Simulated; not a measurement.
# 1T-ZrSe2 monolayer in a perpendicular field

Wanted: the out-of-plane response of the 1T-ZrSe2 monolayer. A positive field points along +c.

Program: an electronic-structure code. Level of theory: plane-wave DFT, PBEsol-D3(BJ), built-in PAW, in the first sound run; inputs show where later runs differ. Results are calculated unless marked as measured.

**1. The structure**

The cell holds 3 atoms: 2 Se and 1 Zr. Its edges and angles: a = 3.800 Å, b = 3.800 Å, c = 21.463 Å, α = 90.0°, β = 90.0°, γ = 120.0°. Vacuum lies along c.

**2. Relaxing the slab**

The starting cell is a guess, so the in-plane lattice and the atoms are relaxed first, with the slab cut off from its images along the normal. The program lengthens the vector along the normal by itself, so c and the volume that it reports differ from the typed ones.

Input file input.yaml:

```yaml
crystal:
  lattice:
    - [3.8, 0.0, 0.0]
    - [-1.9, 3.2908965344, 0.0]
    - [0.0, 0.0, 21.4633461662]
  atoms:
    - { symbol: Se, position: [0.6666666667, 0.3333333333, 0.4193195194] }
    - { symbol: Zr, position: [0.0, 0.0, 0.5] }
    - { symbol: Se, position: [0.3333333333, 0.6666666667, 0.5806804806] }
  periodic: [true, true, false]
kpoints:
  mp_grid: { grid: [12, 12, 1] }
hamiltonian:
  xc: pbesol
  dispersion: d3bj
scf:
  occupations: { method: fermi_dirac, width: 0.05 }
  convergence: { dr2_threshold: 1.0e-09 }
relax:
  f_tol: 0.004
  max_steps: 90
  cell: {}
output:
  write_potential: true
  write_density: true
  volumetric_format: npy
```

Command:

```sh
dft run input.yaml --threads 2 --pin off --max-ram 3072MiB --backend cpu --events-out ev --progress --plain --runs-dir out
```

Numbers of over 12 decimals in the logs are rounded to 6 here.

The program printed:

```text
Warning: crystal.periodic: the lattice vector that does not repeat stood 0.000° off the slab's normal, 21.463 Å along it as the deck builds it. The run solves the slab on a vector along the normal, 30.727 Å long, with every atom where it was (on the deck's vector they left 18.00 Å outside them, and the widest stretch free of ions among them is 1.73 Å). A fractional position that the run reports is one of the run's ce [...]
Warning: relax.cell: scf.convergence.dr2_threshold = 1e-9 eV is looser than the 1.65506566743e-10 eV advised for a relaxation that steers and ends on the stress (1e-10 eV for each atom of the cell: 3, times the square of relax.cell.stress_2d_tol = 0.05 N/m over 13.5 Å (the atoms' height at the walk's start and 5 Å past either face), 3.714e-2 GPa, over a crystal's default 0.05). What an SCF threshold leaves in a stress goes as its square root, and in the free energy as the threshold itself, and one threshold admits the most on a small cell: [figures from the program's tests cut] Set scf.convergence.dr2_threshold to 1.65506566743e-10 eV or tighter. [rest of the remark cut]
crystal.periodic: the lattice vector that does not repeat stood 0.000° off the slab's normal, 21.463 Å along it as the deck builds it. The run solves the slab on a vector along the normal, 30.727 Å long, with every atom where it was (on the deck's vector they left 18.00 Å outside them, and the widest stretch free of ions among them is 1.73 Å). A fractional position that the run reports is one of the run's cell, which [...]
Engine: dft, aarch64-unknown-linux-gnu
Pseudopotentials: kind: paw
Pseudopotential: Se, paw, valence charge 16, recommended cutoff 420 eV (normal), Se.paw
Pseudopotential: Zr, paw, valence charge 12, recommended cutoff 420 eV (normal), Zr.paw
Functional definition: PBEsol
  exchange = pbesol_x
  correlation = pbesol_c
Crystal: 3 atoms, lattice volume = 384.250 Å³
Basis set: ecut = 420 eV, 7519 PW (Γ), exchange–correlation on 54×54×432 points (8 copies of the dense FFT grid, shifted against one another)
Bands: 27, of which v1, the nominal top of the filled ones, is band 22 counted from 1 (21 counted from 0)
Symmetry: 12 space group operations
Space group: P-3m1 (ITA 164), of the structure as read, at distance tolerance 7.3e-5 Å
k-points: 19 of 144
Non-local potential: Se, projectors of the file, l = 0: 2, l = 1: 2, l = 2: 3, l = 3: 1
Non-local potential: Zr, projectors of the file, l = 0: 3, l = 1: 2, l = 2: 2, l = 3: 2
PAW form: soft (Blöchl's): semilocal exchange-correlation on the pseudo side does not see the compensation charge
PAW frozen core: Se, regenerated for the run's functional, and the local potential with it (the file was generated under x = pbe(κ = 0.804, μ = 0.219515), c = pbe(β = 0.066725))
PAW frozen core: Zr, regenerated for the run's functional, and the local potential with it (the file was generated under x = pbe(κ = 0.804, μ = 0.219515), c = pbe(β = 0.066725))
PAW one-centre angular grid: Se, 590 points (default); XC on 64 Gauss nodes
PAW one-centre angular grid: Zr, 590 points (default); XC on 64 Gauss nodes
Initial density: superposition of atomic densities (neutral atoms: chi_scale 0, normalization atom), corrected by the library's trained network
Initial wavefunctions: pseudopotential atomic-orbital guess
Functional: x = pbesol(κ = 0.804, μ = 0.123457), c = pbesol(β = 0.046)
SCF iter   1: F=—  HF=-14981.355562 eV  |F-HF|=—  |Δ(HF+E_count)|=         —  Δρ=1.21e-3  dr2=9.27e-3  ethr=1.77e-3  ⟨swp⟩=11.1  Hψ=2954  notcnv=0
preconditioner: auto → LDOS  [insulator: Δε(μ)=0.237 eV  Ē_g=7.328 eV  σ=0.050 eV  W_gap=0.51  n_scr=18 (ndim 8)  ℏωp=7.6 eV  f_vac=0.769  D(μ)=0.41/eV (n_scr^D=4)  ε∞_Penn≈2.1  β→1.0]
SCF iter   2: F=—  HF=-14981.357573 eV  |F-HF|=—  |Δ(HF+E_count)|=   2.01e-3  Δρ=1.49e-3  dr2=2.85e-2  ethr=2.11e-5  ⟨swp⟩=3.5  Hψ=1459  notcnv=0  defer=2
SCF iter   3: F=—  HF=-14981.353853 eV  |F-HF|=—  |Δ(HF+E_count)|=   3.72e-3  Δρ=6.91e-4  dr2=9.52e-3  ethr=2.11e-5  ⟨swp⟩=3.8  Hψ=1143  notcnv=0  defer=2
SCF iter   4: F=—  HF=-14981.352593 eV  |F-HF|=—  |Δ(HF+E_count)|=   1.26e-3  Δρ=1.73e-4  dr2=3.07e-4  ethr=2.11e-5  ⟨swp⟩=2.2  Hψ=682  notcnv=0  defer=2
SCF iter   5: F=—  HF=-14981.352476 eV  |F-HF|=—  |Δ(HF+E_count)|=   1.17e-4  Δρ=4.47e-5  dr2=5.22e-5  ethr=6.98e-7  ⟨swp⟩=3.5  Hψ=893  notcnv=0  defer=2
SCF iter   6: F=—  HF=-14981.352469 eV  |F-HF|=—  |Δ(HF+E_count)|=   6.78e-6  Δρ=1.03e-5  dr2=2.57e-6  ethr=1.19e-7  ⟨swp⟩=2.9  Hψ=820  notcnv=0  defer=2
SCF iter   7: F=—  HF=-14981.352555 eV  |F-HF|=—  |Δ(HF+E_count)|=   8.59e-5  Δρ=2.48e-6  dr2=9.25e-8  ethr=5.85e-9  ⟨swp⟩=2.9  Hψ=812  notcnv=0  defer=2
SCF iter   8: F=—  HF=-14981.352555 eV  |F-HF|=—  |Δ(HF+E_count)|=   6.00e-8  Δρ=4.27e-7  dr2=1.10e-9  ethr=2.10e-10  ⟨swp⟩=3.3  Hψ=969  notcnv=0  defer=2
SCF iter   9: F=-14981.352555 eV  HF=-14981.352555 eV  |F-HF|=6.18e-11  |Δ(HF+E_count)|=   2.12e-9  Δρ=1.53e-7  dr2=3.90e-10  ethr=2.27e-12  ⟨swp⟩=11.3  Hψ=3608  notcnv=0
SCF 1 converged in 9 iterations: F = -14981.352555 eV  dr2 = 3.90e-10
  greatest PAW one-centre occupation: 1.000 electrons in one spin orbital (limit 2), on the Se atom at site 2 (counted from 0), in its partial waves of l = 2
relax step   1: F+E_penalty+E_count = -14981.35255470 eV  Δ(F+E_penalty+E_count) = +0.000e0 eV  max|allowed force component| = 1.644e0 eV/Å  Δτ_max = 0.0000 Å  P = -5.281 N/m  Ω = 384.250 Å³  fix = [c, alpha, beta]  reactions: c -0.000 N/m  (9 SCF iters, accepted)
Crystal: 3 atoms, lattice volume = 377.844 Å³
Basis set: ecut = 420 eV, 7375 PW (Γ), exchange–correlation on 54×54×432 points (8 copies of the dense FFT grid, shifted against one another)
Initial density: handed on by an earlier stage of this run
Initial wavefunctions: those handed on with the density
iter 1 solved again at ethr=6.93e-4 eV; its pass at ethr=3.10e-3 eV (dr2=3.05e-1 eV) is discarded
SCF iter   1: F=—  HF=-14981.745639 eV  |F-HF|=—  |Δ(HF+E_count)|=         —  Δρ=4.57e-3  dr2=3.06e-1  ethr=6.93e-4  ⟨swp⟩=2.0  Hψ=3370  notcnv=0
preconditioner: auto → Resta (q_TF=auto, 1.907 Å⁻¹)  ε∞=2.0  [insulator: Δε(μ)=0.368 eV  Ē_g=7.813 eV  σ=0.050 eV  W_gap=0.94  n_scr=18 (ndim 8)  ℏωp=7.6 eV  f_vac=0.782  D(μ)=0.05/eV (n_scr^D=0)  ε∞_Penn≈2.0  vacuum switching on, ρ_ref=4.4e-3 e/Å³]
SCF iter   2: F=—  HF=-14981.712536 eV  |F-HF|=—  |Δ(HF+E_count)|=   3.31e-2  Δρ=3.52e-3  dr2=1.30e-1  ethr=6.93e-4  ⟨swp⟩=3.7  Hψ=906  notcnv=0
SCF iter   3: F=—  HF=-14981.688436 eV  |F-HF|=—  |Δ(HF+E_count)|=   2.41e-2  Δρ=1.11e-3  dr2=4.67e-3  ethr=2.94e-4  ⟨swp⟩=3.1  Hψ=960  notcnv=0
[...]
iter 1 solved again at ethr=5.38e-6 eV; its pass at ethr=3.10e-3 eV (dr2=2.37e-3 eV) is discarded
SCF iter   1: F=—  HF=-14981.712790 eV  |F-HF|=—  |Δ(HF+E_count)|=         —  Δρ=8.26e-4  dr2=2.49e-3  ethr=5.38e-6  ⟨swp⟩=3.2  Hψ=3840  notcnv=0
preconditioner: auto → LDOS  [insulator: Δε(μ)=0.290 eV  Ē_g=7.977 eV  σ=0.050 eV  W_gap=0.88  n_scr=18 (ndim 8)  ℏωp=7.7 eV  f_vac=0.776  D(μ)=0.09/eV (n_scr^D=2)  ε∞_Penn≈1.9  β→1.0]
SCF iter   2: F=—  HF=-14981.712302 eV  |F-HF|=—  |Δ(HF+E_count)|=   4.88e-4  Δρ=3.11e-4  dr2=5.09e-4  ethr=5.38e-6  ⟨swp⟩=3.8  Hψ=1203  notcnv=0
SCF iter   3: F=—  HF=-14981.712176 eV  |F-HF|=—  |Δ(HF+E_count)|=   1.26e-4  Δρ=1.15e-4  dr2=2.53e-4  ethr=1.16e-6  ⟨swp⟩=3.9  Hψ=1116  notcnv=0
SCF iter   4: F=—  HF=-14981.712129 eV  |F-HF|=—  |Δ(HF+E_count)|=   4.71e-5  Δρ=5.78e-5  dr2=3.97e-5  ethr=5.74e-7  ⟨swp⟩=2.8  Hψ=703  notcnv=0
SCF iter   5: F=—  HF=-14981.712125 eV  |F-HF|=—  |Δ(HF+E_count)|=   4.25e-6  Δρ=8.91e-6  dr2=6.76e-7  ethr=9.03e-8  ⟨swp⟩=2.7  Hψ=780  notcnv=0
SCF iter   6: F=—  HF=-14981.712211 eV  |F-HF|=—  |Δ(HF+E_count)|=   8.63e-5  Δρ=3.79e-6  dr2=1.34e-7  ethr=1.54e-9  ⟨swp⟩=4.3  Hψ=1244  notcnv=0
SCF iter   7: F=—  HF=-14981.712211 eV  |F-HF|=—  |Δ(HF+E_count)|=   1.71e-8  Δρ=7.40e-7  dr2=1.49e-9  ethr=3.04e-10  ⟨swp⟩=2.3  Hψ=685  notcnv=0
SCF iter   8: F=-14981.712211 eV  HF=-14981.712211 eV  |F-HF|=5.82e-10  |Δ(HF+E_count)|=   6.73e-9  Δρ=1.52e-7  dr2=1.32e-10  ethr=2.27e-12  ⟨swp⟩=12.1  Hψ=3872  notcnv=0
SCF 3 converged in 8 iterations: F = -14981.712211 eV  dr2 = 1.32e-10
relax step   3: F+E_penalty+E_count = -14981.71221100 eV  Δ(F+E_penalty+E_count) = -2.494e-2 eV  max|allowed force component| = 9.859e-3 eV/Å  Δτ_max = 0.0454 Å  P = -0.451 N/m  Ω = 368.273 Å³  energy of the carried Pulay correction = +3.256e-4 eV  fix = [c, alpha, beta]  reactions: c -0.000 N/m  (8 SCF iters, accepted)
[...]
relax step   4: F+E_penalty+E_count = -14981.71442635 eV  Δ(F+E_penalty+E_count) = -2.215e-3 eV  max|allowed force component| = 6.100e-3 eV/Å  Δτ_max = 0.0115 Å  P = +0.049 N/m  Ω = 363.569 Å³  energy of the carried Pulay correction = +4.241e-4 eV  fix = [c, alpha, beta]  reactions: c +0.000 N/m  (7 SCF iters, accepted)
[...]
relax step   5: F+E_penalty+E_count = -14981.71443407 eV  Δ(F+E_penalty+E_count) = -7.723e-6 eV  max|allowed force component| = 6.119e-4 eV/Å  Δτ_max = 0.0001 Å  P = -0.002 N/m  Ω = 363.884 Å³  energy of the carried Pulay correction = +4.175e-4 eV  fix = [c, alpha, beta]  reactions: c -0.000 N/m  (5 SCF iters, accepted)
Basis set: ecut = 420 eV, 7123 PW (Γ), exchange–correlation on 50×50×432 points (8 copies of the dense FFT grid, shifted against one another)
Initial wavefunctions: pseudopotential atomic-orbital guess (no wavefunctions were taken with the density)
iter 1 solved again at ethr=6.21e-7 eV; its pass at ethr=3.10e-3 eV (dr2=2.73e-4 eV) is discarded
SCF iter   1: F=—  HF=-14981.713897 eV  |F-HF|=—  |Δ(HF+E_count)|=         —  Δρ=1.92e-5  dr2=1.67e-7  ethr=6.21e-7  ⟨swp⟩=6.1  Hψ=4880  notcnv=0
eigensolver tolerance schedule: the retry pair's looser diagonalisation over-reported the residual by 1634.71 of it (diagonalisation noise at 0.49 of the residual, at the tolerance the schedule requests for it); recorded, not acted on — ethr = c·dr2/N_el stays at c = 1.0e-1
preconditioner: auto → LDOS  [insulator: Δε(μ)=0.200 eV  Ē_g=8.009 eV  σ=0.050 eV  W_gap=0.74  n_scr=18 (ndim 8)  ℏωp=7.8 eV  f_vac=0.776  D(μ)=0.19/eV (n_scr^D=2)  ε∞_Penn≈1.9  β→1.0]
SCF iter   2: F=—  HF=-14981.713986 eV  |F-HF|=—  |Δ(HF+E_count)|=   8.90e-5  Δρ=3.11e-6  dr2=4.75e-8  ethr=3.80e-10  ⟨swp⟩=4.6  Hψ=1411  notcnv=0
SCF iter   3: F=—  HF=-14981.713986 eV  |F-HF|=—  |Δ(HF+E_count)|=   1.22e-7  Δρ=2.91e-6  dr2=8.21e-8  ethr=1.08e-10  ⟨swp⟩=2.9  Hψ=1086  notcnv=0
SCF iter   4: F=—  HF=-14981.713986 eV  |F-HF|=—  |Δ(HF+E_count)|=   1.44e-8  Δρ=9.68e-7  dr2=9.92e-9  ethr=1.08e-10  ⟨swp⟩=3.7  Hψ=1081  notcnv=0
SCF iter   5: F=-14981.713986 eV  HF=-14981.713986 eV  |F-HF|=2.11e-10  |Δ(HF+E_count)|=  4.84e-10  Δρ=2.79e-7  dr2=2.38e-10  ethr=2.27e-12  ⟨swp⟩=12.5  Hψ=4316  notcnv=0
SCF 6 converged in 5 iterations: F = -14981.713986 eV  dr2 = 2.38e-10
relax step   6: F+E_penalty+E_count = -14981.71398566 eV  Δ(F+E_penalty+E_count) = +4.484e-4 eV  max|allowed force component| = 4.136e-4 eV/Å  Δτ_max = 0.0000 Å  P = -0.001 N/m  Ω = 363.884 Å³  fix = [c, alpha, beta]  reactions: c -0.000 N/m  stress off target by 1.43e-3 N/m on what of the cell is left free  SCF on the basis re-selected at this cell (its energy is not comparable with the rows above)  (5 SCF iters)
basis re-selected at this cell: Δ(F+E_penalty+E_count) = +4.484e-4 eV, ΔP = +0.000 N/m vs the last step (what re-selecting the basis moved, of the pressure what is left beyond the Pulay correction that the steps carried, after the strain that the cell walked since its last selection, with what the two solves' SCF thresholds leave and, on support functions, any second-order correction that the steps lacked; it is no measure of the basis error at this ecutwfc). The dense FFT grid was sized anew with the basis: this SCF ran on 25×25×216 points, the steps before it on 27×27×216, so part of this shift can come from that change (see relax.cell in the input reference). [rest of the remark cut]
SCF converged after 5 iterations
Free energy (F): -14981.713986 eV
Harris-Foulkes:  -14981.713986 eV  (|F-HF|=2.11e-10)
Internal energy: -14981.712205 eV  (E = F + TS)
E sigma→0 (E₀):  -14981.713096 eV
Entropy (-TS):   -0.001780 eV (-0.593 meV/atom)
Fermi energy:    -5.353244 eV
--- Per-component energies (eV) ---
  E_band       = -1522.864543
  E_kinetic    = 571.820507
  E_local      = -94604.524591  (includes V_loc(G=0)·N_el)
  E_nonlocal   = -1106.326772
  E_hartree    = 46823.986813
  E_xc         = -368.425570
  E_vxc        = -388.109093  (∫ρ·V_xc dr)
  E_paw        = -6634.395646  (= ΣΔE_a)
  E_vpaw       = 356.303254  (= ΣTr[D̂ρ^β])
  E_aug_tail   = -0.001163  (compensation charges beyond the density's cutoff)
  E_ewald      = 40334.678391
  E_disp       = -0.706796  (pairwise vdW)
  E_core_change = 2.182621  (= ΣΔE_core)
  E_smearing   = -0.001780  (= −TS)
  E_closure    = -0.000000  (closes the sum)
  Σ components = -14981.713986   (vs F -14981.713986, Δ=0.00e0)
--- Forces (eV/Å), atoms counted from 1 ---
  atom   1  Se     0.00000000     0.00000000     0.00041356
  atom   2  Zr     0.00000000     0.00000000     0.00000000
  atom   3  Se     0.00000000    -0.00000000    -0.00041356
  max |Σ_I F_I| component: 0.00e0 eV/Å
--- 2D stress c σ (N/m, compression-positive) ---
       -0.001435       0.000000       0.000000
        0.000000      -0.001435       0.000000
        0.000000       0.000000       0.000000
  P = ½ c Tr σ = -0.0014 N/m
--- Band table (eV; the first three rows and the last of 19) ---
  k-point 0: bands = [... 18 lower, -8.0199, -6.8446, -5.4263, -5.4263, -4.3910, -4.3910, -3.9250, -0.9265, ... 1 higher]
  k-point 1: bands = [... 18 lower, -7.9836, -6.6127, -6.0797, -5.7213, -4.3262, -4.0726, -3.7336, -1.3705, ... 1 higher]
  k-point 2: bands = [... 18 lower, -7.9030, -7.1918, -6.3530, -6.1629, -4.4932, -3.5751, -3.3716, -1.8264, ... 1 higher]
  k-point 18: bands = [... 18 lower, -9.1307, -7.7798, -7.7798, -7.6471, -3.5110, -3.0480, -3.0480, -0.9137, ... 1 higher]
  the weakly bound empty levels are not read free of the cell's end (no_gap_told)
--- Relaxed structure (5 steps of the walk, 5 accepted, 1 SCFs on fresh bases) ---
  F+E_penalty+E_count = -14981.71398566 eV   max|allowed force component| = 4.136e-4 eV/Å   (the final SCF, on the basis selected at the relaxed cell)
  cell:  # Å, volume = 363.8838 Å³
    - [3.697925, 0.0, 0.0]
    - [-1.848963, 3.202497, 0.0]
    - [0.0, 0.0, 30.726692]
  atoms:
    - { symbol: Se, position: [0.666667, 0.333333, 0.297400] }
    - { symbol: Zr, position: [0, 0, 0.349262] }
    - { symbol: Se, position: [0.333333, 0.666667, 0.401124] }
```

Wall time 81 s (2 threads of Arm Neoverse N1, shared host); peak memory 0.68 GiB; 2.6 min of CPU time.

Relaxation path:

```tsv
step	energy less that of the first step (eV)	largest force component (eV/Å)	volume (Å³)
1	0.0000	1.6438	384.25
2	-0.3347	0.2461	377.84
3	-0.3597	0.0099	368.27
4	-0.3619	0.0061	363.57
5	-0.3619	0.0006	363.88
6*	-0.3614	0.0004	363.88
```

Relaxation steps marked * repeat the geometry before them on a plane-wave basis chosen anew for their cell, so energy and pressure can jump there.

Forces are held to the 12 operations that the run works with; a distortion that breaks them can't arise in this run.

```tsv
cell as run	before	after	change
a (Å)	3.800	3.698	-2.7 %
b (Å)	3.800	3.698	-2.7 %
```

The atoms that moved most (Å, along periodic axes as changes of fractional coordinates times the final cell, across vacuum about the mean position):

```tsv
atom	dx	dy	dz	length
Se1	0.000	0.000	0.138	0.138
Se3	0.000	0.000	-0.138	0.138
```

The relaxed structure:

```xyz
3
Lattice="3.6979 0.0000 0.0000 -1.8490 3.2025 0.0000 0.0000 0.0000 30.7267" Properties=species:S:1:pos:R:3
Se    1.8490    1.0675    9.1381
Zr    0.0000    0.0000   10.7317
Se    0.0000    2.1350   12.3252
```

Numbers from this step:

```
energy at zero smearing : -14981.7131 eV
```

The lattice constant a goes from 3.800 to 3.698 Å.

[end of part 1 of 3]

[Logs are printed without paths, hosts, clocks, repeated set-up lines and the standing remarks that a program may print on its own settings, such as how far it seeks lower states.]

[Hosts, paths, dates, database ids (printed as entryN), source tags and the programs' standing remarks are cut or masked in the printed files.]

[Maps of the electrostatic potential energy from the program leave out the sawtooth potential of an applied field or a dipole correction, so their vacuum need not be flat; planar profiles and work functions include it.]
